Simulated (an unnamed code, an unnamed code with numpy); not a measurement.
# ZnSe: Seebeck coefficient, 300 K against p-type doping, fitted and tested on a withheld row

System: ZnSe, 1 Se and 1 Zn in the cell, space group F-43m. Cell as run: a = 4.007, b = 4.007, c = 4.007 Å, angles 60.0, 60.0, 60.0°, 2 atoms. From the study “Carriers in ZnSe”.

Method: DFT r2SCAN, scalar-relativistic, plane waves, PAW; PAW set soft_1 (unnamed code). Settings shared by all rows: cutoff 500 eV. The valence top is 3-fold degenerate, so holes have several branches whose masses depend on direction. Spin–orbit coupling, left out here, would split a branch off, which lowers the hole density of states and the p-type Seebeck coefficient. Semilocal functionals usually give gaps that are too small, and light masses that are too light along with them. Spin–orbit coupling is left out, which can shift and split bands of the heavier elements.

Boltzmann transport in rigid bands with a constant relaxation time, without phonon drag. Mean of the diagonal.

The table, with one value held back:

```csv
p-type doping (cm⁻³),"Seebeck coefficient, 300 K (μV/K)"
1.000e17,788.6
1.000e18,590.3
3.000e18,?
1.000e19,392.8
3.000e19,300.1
1.000e20,201.7
3.000e20,118.6
1.000e21,56.6
```

**Question.** Choose a law, fit it, and give the withheld Seebeck coefficient, 300 K (p-type doping = 3.000e18 cm⁻³).

**Law.** For a non-degenerate semiconductor the Seebeck coefficient moves by (k/e) ln 10 = 198 μV/K for each decade of carriers, a straight line in log10 n. Only rows with |S| over 200 μV/K (a picked bound, near the onset of degeneracy) and past any maximum of |S| are used. In symbols, S = c0 + c1 log10 n, with Seebeck coefficient, 300 K in μV/K.

**Fit.** Least squares on 5 rows: the means are 18.6954 for log10 n and 454.7 for the value; the sums about the means are Sxx = 5.76362 and Sxy = -1130.14. So c1 = Sxy/Sxx = -196.082 and c0 = 454.7 − c1 × 18.6954 = 4120.54.

| p-type doping (cm⁻³) | log10 n | computed | fit | computed − fit |
| --- | --- | --- | --- | --- |
| 1.000e17 | 17 | 788.6 | 787.15 | 1.45 |
| 1.000e18 | 18 | 590.3 | 591.06 | -0.76 |
| 1.000e19 | 19 | 392.8 | 394.98 | -2.18 |
| 3.000e19 | 19.477 | 300.1 | 301.45 | -1.35 |
| 1.000e20 | 20 | 201.7 | 198.90 | 2.80 |

The slope is -196 μV/K a decade, 99 % of the non-degenerate 198.

**Prediction.** At p-type doping = 3.000e18 cm⁻³, log10 n = 18.477, so the law predicts 497.53 μV/K. The computed value is 495.8 μV/K, 1.73 below the prediction (0.3 % of it). The row lies between fitted rows, so this is an interpolation. The miss is about equal to the rms residual of the fit, 1.85.

Measured cost of this study's runs, whether or not they are used above (unnamed code, r2SCAN, ZnSe, 2 atoms, cutoff 500 eV), all on 4 threads of Arm Neoverse V2, shared host:

| run | k-mesh | dense mesh | runs | wall time |
| --- | --- | --- | --- | --- |
| SCF | 6×6×6 | – | 1 | 1.2 s |
| cell relaxation | 8×8×8 | – | 2 | 4.6 to 5 s each |
| SCF, dense-mesh levels and bands, from a saved state | 8×8×8 | 18×18×18 | 1 | 7.6 s |
| SCF and states at listed k-points, from a saved state | 8×8×8 | – | 1 | 4.4 s |

Each time is that of one step. Some steps read the files of earlier runs, which need not all be listed here.

[Launcher and loader lines and one remark on files are left out of these logs.]

[Logs are printed without paths, hosts, clocks, repeated set-up lines and the standing remarks that a program may print on its own settings, such as how far it seeks lower states.]

[Hosts, paths, dates, database ids (printed as entryN), source tags and the programs' standing remarks are cut or masked in the printed files.]
